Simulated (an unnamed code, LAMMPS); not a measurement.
# Hybrid functionals on glassy 71GeO2-14Al2O3-14SrO (mol %) (66 atoms), part 2 of 2

Wanted: a ladder of functionals for glassy 71GeO2-14Al2O3-14SrO (mol %) (66 atoms) at one geometry.

unnamed code; Kohn-Sham DFT, PBE, PAW (set soft_2), plane waves.

The cell: 15 Ge, 6 Al, 3 Sr and 42 O. The quench rate of 20 K/ps is many orders above laboratory rates. The starting topology of bonds comes from the classical model. Only the Γ point is sampled, in a cell whose shortest periodic width is 10 Å.

So far. Step 9 (Functional B3LYP): Forces differ from the reference by 146 meV/Å r.m.s., 12 % of their size; the pressure by -2.8 GPa and the gap by +1.9 eV. It took 55 s and 18 cycles; the reference's time can't be set against it, since the two runs asked for unlike analyses. Step 10 (Another try, on a changed input): The fault in the input: tetrahedra on support functions (support_functions.accuracy = "low" and scf.occupations.method = "tetrahedron"). The fix is to go back to the occupations of the reference.

## Step 12: What the reference run shows (continued)

Valence density in the bc plane at fractional x = 0.412, with atoms of Ge and Al and Sr and O within 0.2 Å of it. It is the smooth field of the valence electrons, not physical close to the nuclei.

Ten steps, logarithmic in the rise over the least value, from '_' (0 e/Å³) to '@' (24 e/Å³), each cell a mean:
```
____________________________..::==++--........__________
........__________________....--**##==----==--::..______
........__________________....::==++--==++****--..______
........____________________......::::--******--..______
....________________________________..::--====::..______
..____________________________________..............::::
--..__________________________________......____::--++++
==::______________________________..::----::....::++##**
==::....__________________________::==++++==::..::++****
--====::........________________..--++++++==::....--====
==####++------::..______....::....::==++++==::____....::
==####==--++++--::____..--==++--::..::----::..______....
------::--====--......::==**##++::..__....________..::--
==--......::::::......::==****++::..__....______..::++++
**--..________..........::--==--::....::--::..__..==**##
++--..__________....::::::::::::::::==++++==::..::--++**
::..____________..--==++==::--==----++****++--==++==----
..______________..==**##++----==--::==++++====##@@##--..
______........__..==****++--::::::..::::::::--##@@##--..
..__..--====--....::--==--....................--==--::..
....--==++++==::..__......____..::::..________..::::::::
....--++==++++--..____________..::::..__________..::::..
__..::==++++==::______________..::::..____________......
____..::----::..______________..::::....________________
```
Columns run along b (9.9 Å), rows up along c (9.9 Å). Atoms in or near the plane, at fractional coordinates: Ge at (0.86, 0.25), Al at (0.93, 0.84), Sr at (0.17, 0.10), O at (0.95, 0.66), O at (0.71, 0.30), O at (0.76, 0.86), O at (0.97, 0.38), O at (0.49, 0.46), O at (0.39, 0.25).

Electrostatic potential energy in the bc plane at fractional x = 0.412, with atoms of Ge and Al and Sr and O within 0.2 Å of it. With pseudopotentials it is smooth inside the atoms' cores, unlike the true potential.

Values in eV, 13 rows by 16 columns, each cell a mean:
```
  6   7   5   5   7   9  10   8  -6 -27 -22  -2   3   7   2   1
 -4   7  10  10  10  10  11   9  -1 -19 -15 -23 -36  -9  -8  -7
 -2   8  10  11  10  11  11  11   8   4   4  -1  -8  -2  -8  -8
  3   9  10  10  11  11  11  10   9   6   2   0   4   5  -7 -20
 -9   0   6  10  11  11  11  10   8   1 -26 -40 -17   4 -14 -38
-23 -27  -8   2   9  11  11  10   9   1 -33 -47 -24   3   6  -3
-20 -24 -10 -16   2   8   7 -19 -24   4   0  -5   1   6   8   1
-16   4   7   7   5  -1   2 -17 -20   5   8   7   8   8   0 -31
 -6  10   9   8   6   1  -2   1  -9  -8  -9 -29  -8  -8 -12 -25
  7   7   5   6   7 -12 -39 -14 -19 -17  -8 -23 -15 -31 -31  -7
  6  -4 -24 -18   2   2 -10   3   2   2   7   8   0 -18 -17   0
  5 -24 -49 -45  -7   7  10  10   9   7   9  10   9   7   6   8
  7  -5 -28 -21   0   7  10  10   6  -1   1   7  10  10  10  10
```
Columns run along b (9.9 Å; values clipped at the 3rd and 97th percentile), rows up along c (9.9 Å). Atoms in or near the plane, at fractional coordinates: Ge at (0.86, 0.25), Al at (0.93, 0.84), Sr at (0.17, 0.10), O at (0.95, 0.66), O at (0.71, 0.30), O at (0.76, 0.86), O at (0.97, 0.38), O at (0.49, 0.46), O at (0.39, 0.25).

Mean Löwdin charges: Al +1.32, Ge +1.60, O -0.82, Sr +1.83 e (they miss 0.63 % of the electrons, so they add up to more than the cell's charge). The largest share in the top eV of filled states is O p (97 % of the projected weight), and in the lowest eV of empty states Ge s (37 % of the projected weight).

## Step 13: Distances and neighbours

Bonds and neighbours are counted at the geometry of the runs.

Density 3.78 g/cm³, 14.55 Å³ an atom.

g(r), total and by pair (bins of 0.2 Å):

| r (Å) | total | O-O | O-Ge | O-Al | O-Sr | Ge-Ge | Ge-Al |
| --- | --- | --- | --- | --- | --- | --- | --- |
| 1.60 | 1.31 | 0.00 | 3.69 | 2.16 | 0.00 | 0.00 | 0.00 |
| 1.80 | 3.39 | 0.00 | 8.28 | 8.56 | 0.00 | 0.00 | 0.00 |
| 2.00 | 0.23 | 0.00 | 0.48 | 0.80 | 0.00 | 0.00 | 0.00 |
| 2.20 | 0.04 | 0.00 | 0.00 | 0.34 | 0.00 | 0.00 | 0.00 |
| 2.40 | 0.12 | 0.15 | 0.11 | 0.00 | 0.49 | 0.00 | 0.00 |
| 2.60 | 0.92 | 1.64 | 0.00 | 0.23 | 3.13 | 0.00 | 0.00 |
| 2.80 | 1.94 | 4.29 | 0.07 | 0.00 | 2.67 | 0.43 | 0.00 |
| 3.00 | 0.92 | 1.50 | 0.13 | 0.83 | 1.02 | 0.00 | 1.88 |
| 3.20 | 0.87 | 0.98 | 0.35 | 0.31 | 1.21 | 1.94 | 3.25 |
| 3.40 | 0.99 | 0.53 | 0.43 | 1.56 | 0.52 | 3.53 | 3.35 |
| 3.60 | 0.63 | 0.53 | 0.61 | 0.70 | 0.46 | 0.79 | 0.32 |
| 3.80 | 1.03 | 0.51 | 1.64 | 1.14 | 1.69 | 0.46 | 0.85 |
| 4.00 | 0.80 | 0.49 | 1.33 | 1.23 | 0.57 | 0.20 | 0.26 |
| 4.20 | 1.21 | 0.68 | 1.81 | 2.06 | 0.70 | 0.58 | 0.24 |
| 4.40 | 1.21 | 0.87 | 1.76 | 1.48 | 1.25 | 0.72 | 0.88 |
| 4.60 | 1.07 | 0.90 | 1.25 | 1.29 | 0.85 | 0.80 | 1.43 |
| 4.80 | 0.97 | 1.12 | 0.77 | 0.72 | 1.47 | 1.19 | 0.92 |

Local excerpt of 14 atoms (numbers count through the whole input) about O66, which bears the longest force; x, y, z are measured from there.

| atom | x | y | z | distance (Å) | Löwdin charge (e) | Fx | Fy | Fz (eV/Å) |
| --- | --- | --- | --- | --- | --- | --- | --- | --- |
| O66 | 0.00 | 0.00 | 0.00 | 0.00 | -0.79 | 0.46 | -2.47 | -2.90 |
| Ge15 | -0.70 | 1.56 | 0.32 | 1.74 | 1.57 | 0.34 | 0.20 | 0.75 |
| Ge13 | 0.94 | -0.47 | 1.45 | 1.79 | 1.58 | -1.30 | -0.83 | 0.95 |
| O55 | -0.12 | 1.01 | 2.07 | 2.31 | -0.89 | -0.62 | 0.66 | 0.91 |
| O57 | 1.81 | -1.86 | 0.35 | 2.62 | -0.82 | -1.12 | 0.37 | -0.12 |
| Sr24 | -0.08 | -2.24 | -1.41 | 2.65 | 1.85 | -0.09 | 0.17 | 0.19 |
| O40 | -0.91 | 2.04 | -1.44 | 2.66 | -0.78 | -0.82 | -0.01 | -0.36 |
| O44 | 2.40 | 0.26 | 1.89 | 3.07 | -0.76 | 2.73 | 0.71 | 0.18 |
| O28 | 0.44 | -1.79 | 2.53 | 3.13 | -0.77 | 0.98 | 1.29 | 0.92 |
| O33 | 0.08 | 3.10 | 0.57 | 3.16 | -0.81 | 1.90 | -0.71 | 2.23 |
| O51 | -2.91 | -0.77 | 1.18 | 3.23 | -0.81 | 1.23 | 1.52 | 3.03 |
| O26 | -2.38 | 2.05 | 0.94 | 3.28 | -0.80 | -0.23 | -0.77 | 0.81 |
| O49 | -2.67 | -2.14 | -1.17 | 3.61 | -0.88 | 1.89 | -1.28 | -1.91 |
| O25 | 1.09 | 1.34 | -3.25 | 3.68 | -0.78 | -0.52 | 0.06 | 0.81 |

## Step 14: What came out

```
free energy per atom                             : -1547.4756 eV/atom
pressure                                         : 6.855 GPa
r.m.s. force component                           : 1.228 eV/Å
gap (highest filled to lowest empty level) : 1.396 eV
wall time of the 7 DFT runs                      : 3.4 min
```

**Reading.** In order of size, the gap is 1.29 eV (LDA), 1.35 eV (PBEsol), 1.40 eV (PBE), 1.93 eV (r2SCAN), 3.06 eV (HSE06), 3.33 eV (B3LYP) and 3.82 eV (PBE0). Among the changes of functional, dispersion, potentials or spin set against this reference, functional PBE0 moves the forces most, by 199 meV/Å r.m.s. (16 %). The gap changes by +1.67 eV with HSE06.

The highest filled and lowest empty levels differ by 1.40 eV (at Γ alone); a semilocal functional tends to put such gaps too low. In a disordered cell it changes from sample to sample, and tail or defect levels can set it.

**Limits.** The force components of 1.2 eV/Å r.m.s. reflect the temperature of the frame as well as the gap between the generating potential and DFT. The pressure of 6.9 GPa is that of one thermal frame, in which the classical model's bond lengths enter as well as the volume, without the kinetic term.

Measured cost of this study's runs, whether or not they are used above (SrAl2Ge5O14, 66 atoms), on shared hosts:

| program | run | level | k-mesh | cutoff | hardware | wall time |
| --- | --- | --- | --- | --- | --- | --- |
| unnamed code | SCF and DOS | PBE | 1×1×1 | 420 eV | 4 threads of AMD EPYC 9R45 (Zen 5) | 4 s |
| unnamed code | SCF and DOS | HSE06 | 1×1×1 | 420 eV | 4 threads of AMD EPYC 9R45 (Zen 5) | 64 s |
| unnamed code | SCF and DOS | r2SCAN | 1×1×1 | 500 eV | 4 threads of AMD EPYC 9R45 (Zen 5) | 10 s |
| unnamed code | SCF and DOS | LDA | 1×1×1 | 420 eV | 4 threads of AMD EPYC 9R45 (Zen 5) | 3.7 s |
| unnamed code | SCF and DOS | PBE0 | 1×1×1 | 420 eV | 4 threads of AMD EPYC 9R45 (Zen 5) | 63 s |
| unnamed code | SCF and DOS | PBEsol | 1×1×1 | 420 eV | 4 threads of AMD EPYC 9R45 (Zen 5) | 4.1 s |
| unnamed code | SCF and DOS | B3LYP | 1×1×1 | 420 eV | 4 threads of AMD EPYC 9R45 (Zen 5) | 55 s |

[Logs are printed without paths, hosts, clocks, repeated set-up lines and the standing remarks that a program may print on its own settings, such as how far it seeks lower states.]

[Hosts, paths, dates, database ids (printed as entryN), source tags and the programs' standing remarks are cut or masked in the printed files.]
